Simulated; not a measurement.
## BaNiSn in the AlB2 type: Migdal–Eliashberg transition temperature

Aim: the phonon-mediated transition temperature of BaNiSn in the AlB2 type at ambient pressure, over a range of μ*. The cell shown first is a relaxed one, from steps not shown here.

Main program and level: unnamed code; DFT PBE, scalar-relativistic, plane waves, PAW; PAW set soft_1.

Report form: the programs' logs are mostly left out.

The structure was built from a prototype and need not be the compound's stable phase.

### 1. The cell after earlier relaxation steps

Symmetry: P-6m2, No. 187, hexagonal system. Conventional cell: a = 4.457 Å, b = 4.457 Å, c = 5.078 Å, α = 90.00°, β = 90.00°, γ = 120.00°. Ba has 6 Ni at 3.62 Å and 6 Sn at 3.62 Å nearest. Nearest to Sn lie 3 Ni at 2.57 Å and 6 Ba at 3.62 Å. Ni has 3 Sn at 2.57 Å and 6 Ba at 3.62 Å nearest. Farther neighbours are not listed.

Coordinates:

```cif
data_structure
_symmetry_space_group_name_H-M 'P 1'
_symmetry_Int_Tables_number 1
_cell_length_a 4.4572
_cell_length_b 4.4572
_cell_length_c 5.0783
_cell_angle_alpha 90.000
_cell_angle_beta 90.000
_cell_angle_gamma 120.000
_cell_volume 87.37
loop_
_atom_site_label
_atom_site_type_symbol
_atom_site_fract_x
_atom_site_fract_y
_atom_site_fract_z
_atom_site_occupancy
Ba1 Ba 0.00000 0.00000 0.00000 1
Sn2 Sn 0.33333 0.66667 0.50000 1
Ni3 Ni 0.66667 0.33333 0.50000 1
```

### 2. Resistivity: q 3×3×2, k 6×6×4, scattering 8×8×8

The run that gives the couplings also evaluates McMillan's and Allen and Dynes's formulas and, where asked, the Eliashberg equations, over a range of μ*.

Contents of input.yaml:

```yaml
crystal:
  lattice:
    - [4.4572274961, -2.6754e-06, 0.0]
    - [-2.2286114311, 3.8600735798, 0.0]
    - [0.0, 0.0, 5.0782669041]
  atoms:
    - { symbol: Ba, position: [0.0, 0.0, 0.0] }
    - { symbol: Sn, position: [0.3333333333, 0.6666666667, 0.5] }
    - { symbol: Ni, position: [0.6666666667, 0.3333333333, 0.5] }
kpoints:
  mp_grid: { grid: [6, 6, 4] }
hamiltonian:
  xc: pbe
  pseudopotentials: { kind: paw, paw: { folder: soft_1 } }
scf:
  occupations: { method: methfessel_paxton, width: 0.2 }
output:
  eigenvalues: true
phonons:
  method: dfpt
  qmesh: [3, 3, 2]
  temperatures: { t_max: 1000, t_step: 50 }
  qpath:
    path:
      - [[0.0, 0.0, 0.0], [0.5, 0.0, 0.0], [0.33333333, 0.33333333, 0.0], [0.0, 0.0, 0.0], [0.0, 0.0, 0.5], [0.5, 0.0, 0.5], [0.33333333, 0.33333333, 0.5], [0.0, 0.0, 0.5]]
      - [[0.5, 0.0, 0.5], [0.5, 0.0, 0.0]]
      - [[0.33333333, 0.33333333, 0.5], [0.33333333, 0.33333333, 0.0]]
    npoints: 10
  electrical_resistivity:
    mesh: [8, 8, 8]
    temperatures: [20.0, 50.0, 77.0, 100.0, 150.0, 200.0, 300.0, 400.0, 600.0, 800.0]
  superconductivity: { mesh: [8, 8, 8] }
```

Started as:

```sh
$ dft run input.yaml --threads 4 --pin off --max-ram 12288MiB --backend cpu --events-out ev --progress --plain --runs-dir out
```

The job ended after 8.4 min (4 threads of Intel Xeon at 2.80GHz (Skylake/Cascade Lake), shared host; peak memory 5.4 GiB; 32 min of CPU time).

This run has no spin polarisation, although Ni can carry a moment.

Numbers from this step:

* volume per atom: 29.12 Å³/atom
* metallic on mesh: yes
* gap on the k-mesh: 0 eV
* zero point energy: 0.05412 eV/cell
* share of imaginary modes in the plain interpolation between solved wavevectors: 0
* highest frequency, solved or plainly interpolated: 193.8 cm⁻¹
* Debye temperature (second moment): 203 K
* resistivity at 300 K: 110.1 μΩ cm, mean of the axes
* coupling constant λ: 0.743
* density of states at the Fermi level: 1.898 states/eV a spin and cell
* log mean phonon energy ħω_log: 7.244 meV
* transport coupling constant λ_tr: 0.8497, 0.8497, 0.8161 (xx, yy, zz)
* Drude plasma energy: 4.56, 4.56, 1.993 eV (xx, yy, zz)
* resistivity times mean free path: 11.43, 11.43, 30.07 × 10⁻¹⁶ Ω m² (xx, yy, zz)
* second-moment phonon energy ħω₂: 9.542 meV

Transition temperatures:

```tsv
μ*	McMillan Tc (K)	Allen–Dynes Tc (K)	isotropic Fermi-surface Tc (K)	isotropic full bandwidth Tc (K)	anisotropic Fermi-surface Tc (K)	anisotropic full bandwidth Tc (K)	anisotropic narrow window Tc (K)
0.08	3.87	4.06	3.79	3.79	4.01	4.02	4.02
0.1	3.36	3.51	3.21	3.21	3.44	3.45	3.44
0.12	2.88	2.99	2.68	2.68	2.91	2.92	2.92
0.13	2.64	2.74	2.43	2.43	2.67	2.67	2.67
0.14	2.42	2.51	2.2	2.2	2.44	2.44	2.44
0.16	1.99	2.06	1.78	1.77	2.01	2.01	2.01
0.2	1.26	1.29	1.09	1.07	1.3	1.29	1.3
```

### 3. Coupling and resistivity: scattering mesh 12×12×12

The next rung changes the scattering mesh, which samples the Fermi surface.

Changes to input.yaml since step 2:

```diff
@@ -29,4 +29,4 @@
   electrical_resistivity:
-    mesh: [8, 8, 8]
+    mesh: [12, 12, 12]
     temperatures: [20.0, 50.0, 77.0, 100.0, 150.0, 200.0, 300.0, 400.0, 600.0, 800.0]
-  superconductivity: { mesh: [8, 8, 8] }
+  superconductivity: { mesh: [12, 12, 12] }
```

It took 8.8 min on 4 threads; peak memory 5.4 GiB; 34 min of CPU time.

Numbers from this step:

- resistivity at 300 K: 117.8 μΩ cm, mean of the axes
- coupling constant λ: 0.7724
- density of states at the Fermi level: 1.924 states/eV a spin and cell
- log mean phonon energy ħω_log: 7.261 meV
- transport coupling constant λ_tr: 0.8701, 0.8701, 0.9192 (xx, yy, zz)
- Drude plasma energy: 4.224, 4.224, 2.047 eV (xx, yy, zz)
- resistivity times mean free path: 13.21, 13.21, 26.23 × 10⁻¹⁶ Ω m² (xx, yy, zz)
- second-moment phonon energy ħω₂: 9.546 meV

Transition temperatures:

```tsv
μ*	McMillan Tc (K)	Allen–Dynes Tc (K)	isotropic Fermi-surface Tc (K)	isotropic full bandwidth Tc (K)	anisotropic Fermi-surface Tc (K)	anisotropic full bandwidth Tc (K)	anisotropic narrow window Tc (K)
0.08	4.19	4.41	4.13	4.14	4.34	4.38	4.37
0.1	3.67	3.84	3.53	3.54	3.74	3.78	3.77
0.12	3.17	3.3	2.98	2.98	3.19	3.22	3.22
0.13	2.93	3.05	2.72	2.72	2.94	2.96	2.96
0.14	2.69	2.8	2.47	2.48	2.69	2.72	2.71
0.16	2.25	2.33	2.02	2.03	2.24	2.26	2.26
0.2	1.47	1.51	1.28	1.28	1.48	1.49	1.49
```

For the log mean phonon energy ħω_log, step 2 gave 7.24 meV; this run, with scattering mesh 12×12×12, gives 7.26 meV.

### 4. Electron–phonon run: q 3×3×2, k 9×9×6, scattering 12×12×8

The next rung changes the k mesh of the density and its response; the scattering mesh, which samples the Fermi surface.

Changes to input.yaml since step 3:

```diff
@@ -10,3 +10,3 @@
 kpoints:
-  mp_grid: { grid: [6, 6, 4] }
+  mp_grid: { grid: [9, 9, 6] }
 hamiltonian:
@@ -29,4 +29,4 @@
   electrical_resistivity:
-    mesh: [12, 12, 12]
+    mesh: [12, 12, 8]
     temperatures: [20.0, 50.0, 77.0, 100.0, 150.0, 200.0, 300.0, 400.0, 600.0, 800.0]
-  superconductivity: { mesh: [12, 12, 12] }
+  superconductivity: { mesh: [12, 12, 8] }
```

Elapsed: 16 min, on 4 threads; peak memory 5.2 GiB.

Numbers from this step:

* zero point energy: 0.05376 eV/cell
* highest frequency, solved or plainly interpolated: 191.2 cm⁻¹
* Debye temperature (second moment): 202 K
* resistivity at 300 K: 111.8 μΩ cm, mean of the axes
* coupling constant λ: 0.7377
* density of states at the Fermi level: 1.929 states/eV a spin and cell
* log mean phonon energy ħω_log: 7.388 meV
* transport coupling constant λ_tr: 0.8386, 0.8386, 0.8398 (xx, yy, zz)
* Drude plasma energy: 4.344, 4.344, 2.062 eV (xx, yy, zz)
* resistivity times mean free path: 12.53, 12.53, 26.45 × 10⁻¹⁶ Ω m² (xx, yy, zz)
* second-moment phonon energy ħω₂: 9.761 meV

Transition temperatures:

```tsv
μ*	McMillan Tc (K)	Allen–Dynes Tc (K)	isotropic Fermi-surface Tc (K)	isotropic full bandwidth Tc (K)	anisotropic Fermi-surface Tc (K)	anisotropic full bandwidth Tc (K)	anisotropic narrow window Tc (K)
0.08	3.89	4.08	3.8	3.91	4.01	4.06	4.06
0.1	3.37	3.52	3.21	3.3	3.42	3.46	3.46
0.12	2.88	3	2.67	2.74	2.89	2.92	2.91
0.13	2.65	2.75	2.42	2.48	2.64	2.66	2.66
0.14	2.42	2.51	2.19	2.24	2.41	2.42	2.42
0.16	1.99	2.05	1.76	1.8	1.98	1.98	1.98
0.2	1.25	1.28	1.06	1.08	1.27	1.26	1.27
```

The Eliashberg function α²F has structure finer than the step of the table below, so its rows give means over 0.5 meV, whole bins alone (the curve runs from 0.093 to 23.6 meV). Peaks (meV: height): α²F 5.28: 0.298, 7.88: 0.701, 8.99: 0.477, 12.51: 0.189, 20.67: 0.172, 23.45: 0.535; α²F tr 5.28: 0.341, 7.88: 0.833, 8.99: 0.530, 11.59: 0.253, 15.11: 0.156, 23.45: 0.485.

The Eliashberg function α²F by phonon energy; means over each step:

```tsv
phonon energy (meV)	α²F	α²F tr
0.5	2.1e-4	4.9e-5
1.0	0.00208	5.9e-4
1.5	0.00596	0.00290
2.0	0.0110	0.00831
2.5	0.0172	0.0144
3.0	0.0283	0.0270
3.5	0.0694	0.0884
4.0	0.154	0.192
4.5	0.222	0.267
5.0	0.265	0.309
5.5	0.250	0.291
6.0	0.194	0.231
6.5	0.219	0.260
7.0	0.136	0.159
7.5	0.222	0.270
8.0	0.661	0.728
8.5	0.445	0.449
9.0	0.431	0.479
9.5	0.382	0.425
10.0	0.223	0.263
10.5	0.113	0.161
11.0	0.109	0.153
11.5	0.166	0.229
12.0	0.155	0.214
12.5	0.160	0.210
13.0	0.0641	0.0737
13.5	0.0376	0.0416
14.0	0.0458	0.0525
14.5	0.0631	0.0794
15.0	0.0854	0.122
15.5	0.0297	0.0443
16.0	0.00298	0.00455
16.5	0	0
17.0	0	0
17.5	0	0
18.0	0	0
18.5	0	0
19.0	6.7e-4	2.0e-4
19.5	0.0735	0.0499
20.0	0.113	0.0953
20.5	0.141	0.116
21.0	0.141	0.118
21.5	0.0978	0.0855
22.0	0.0816	0.0705
22.5	0.0825	0.0680
23.0	0.241	0.248
```

The Eliashberg function α²F has structure finer than the step of the table below, so its rows give means over 1 meV, whole bins alone (the curve runs from 0.093 to 23.6 meV). Peaks (meV: height): α²F 5.3: 0.298, 7.9: 0.701, 9.0: 0.477, 23.4: 0.535; Ba 5.3: 0.146, 7.9: 0.296, 9.0: 0.171, 12.5: 0.0914; Sn 5.3: 0.128, 8.1: 0.0922, 11.6: 0.0969, 23.4: 0.191; Ni 8.2: 0.453, 8.8: 0.278, 20.7: 0.145, 23.4: 0.343.

The Eliashberg function α²F by phonon energy; means over each step:

```tsv
phonon energy (meV)	α²F	Ba	Sn	Ni
1	0.00236	0.00101	9.0e-4	4.6e-4
2	0.0110	0.00476	0.00422	0.00196
3	0.0328	0.0144	0.0132	0.00529
4	0.152	0.0679	0.0643	0.0194
5	0.259	0.125	0.110	0.0240
6	0.209	0.102	0.0882	0.0195
7	0.143	0.0744	0.0494	0.0196
8	0.554	0.184	0.0675	0.302
9	0.404	0.130	0.0554	0.218
10	0.234	0.101	0.0511	0.0821
11	0.117	0.0439	0.0621	0.0115
12	0.163	0.0781	0.0791	0.00567
13	0.0792	0.0294	0.0416	0.00822
14	0.0470	0.00796	0.0306	0.00845
15	0.0702	0.00968	0.0518	0.00871
16	0.00575	7.8e-4	0.00474	2.3e-4
17	0	0	0	0
18	0	0	0	0
19	0.00974	3.2e-5	2.7e-4	0.00943
20	0.116	4.3e-4	0.0100	0.105
21	0.135	5.9e-4	0.0239	0.111
22	0.0826	4.1e-4	0.0220	0.0602
23	0.255	7.5e-4	0.0890	0.165
```

Anisotropic full-bandwidth solution, weighted at the Fermi level. Gaps:

```tsv
mu*	T (K)	mean gap (meV)	5 % (meV)	95 % (meV)	mean Z
0.1	0.866	0.529	0.41	0.656	1.73
0.1	1.73	0.506	0.392	0.627	1.73
0.1	2.6	0.41	0.319	0.507	1.73
0.1	3.12	0.279	0.217	0.344	1.74
0.13	0.666	0.398	0.298	0.503	1.73
0.13	1.33	0.38	0.285	0.48	1.73
0.13	2	0.307	0.231	0.387	1.74
0.13	2.4	0.208	0.157	0.262	1.74
0.16	0.495	0.29	0.209	0.375	1.74
0.16	0.991	0.276	0.199	0.357	1.74
0.16	1.49	0.223	0.161	0.287	1.74
0.16	1.78	0.151	0.109	0.194	1.74
```

The dTc/da2F by phonon energy:

```tsv
phonon energy (meV)	dTc/da2F (K/meV)
1	-
2	4.61
3	4.27
4	3.83
5	3.45
6	3.11
7	2.82
8	2.57
9	2.36
10	2.18
11	2.01
12	1.87
13	1.75
14	1.63
15	1.53
16	1.44
17	1.36
18	1.28
19	1.21
20	1.16
21	1.09
22	1.04
23	0.994
```

Table of share of the Fermi-level states by lambda of a state:

```tsv
lambda of a state	share of the Fermi-level states
0.376	1.0e-4
0.408	0
0.439	0
0.471	9.0e-4
0.503	0.0058
0.534	0.0839
0.566	0.0093
0.598	0.008
0.629	0.149
0.661	0.279
0.693	0.0449
0.724	0.0132
0.756	0.0439
0.788	0.063
0.819	0.0186
0.851	0.049
0.883	0.0184
0.914	0.0402
0.946	0.0665
0.978	0.0604
1.010	0
1.040	0.0456
1.070	0
1.100	6.0e-4
```

### 5. Outcome

| Property | Result |
| --- | --- |
| meshes | q 3×3×2, k 9×9×6, scattering 12×12×8 |
| coupling constant λ | 0.738 |
| log mean phonon energy ħω_log | 7.39 meV |
| Allen–Dynes Tc at μ* = 0.1 | 3.52 K |
| Allen–Dynes Tc at μ* = 0.13 | 2.75 K |
| anisotropic Eliashberg Tc at μ* = 0.1 | 3.46 K |
| anisotropic Eliashberg Tc at μ* = 0.13 | 2.66 K |

In words: In the last run (PBE, q 3×3×2, k 9×9×6, scattering 12×12×8), with λ = 0.74 and ħω_log = 7.39 meV, Tc at μ* = 0.13 is 2.6 K by McMillan's formula, 2.8 K by Allen and Dynes's and 2.7 K by the anisotropic Eliashberg equations. Raising μ* from 0.10 to 0.16 lowers the Allen–Dynes value from 3.5 to 2.0 K. The mean gap at a quarter of Tc gives 2Δ/k_B Tc = 3.47, against 3.53 in weak-coupling theory. The gap spreads from 0.30 to 0.50 meV over nine tenths of the Fermi surface. By the run's own test λ is not converged in the fine mesh: it moves by 24 % between the two finest, and by up to 65 % in the other runs. The run's transport test calls it not converged in the mesh; ρ(300 K) moves by 29 % in the component that moves most. The runs are not spin-polarised; where the real material orders magnetically, these values do not describe it. Over the runs, λ takes the values 0.743, 0.772 and 0.738, in the order shown. The structure is a hand-built model. The compound is a prototype filled by a generator; whether it can be made, and whether it orders so, was not tested. μ* is a typed number, phonons are harmonic, and spin fluctuations are left out; at μ* = 0.13 McMillan's formula turns 1 % in λ into about 2.7 % in Tc.

[Logs are printed without paths, hosts, clocks, repeated set-up lines and the standing remarks that a program may print on its own settings, such as how far it seeks lower states.]

[Hosts, paths, dates, database ids (printed as entryN), source tags and the programs' standing remarks are cut or masked in the printed files.]
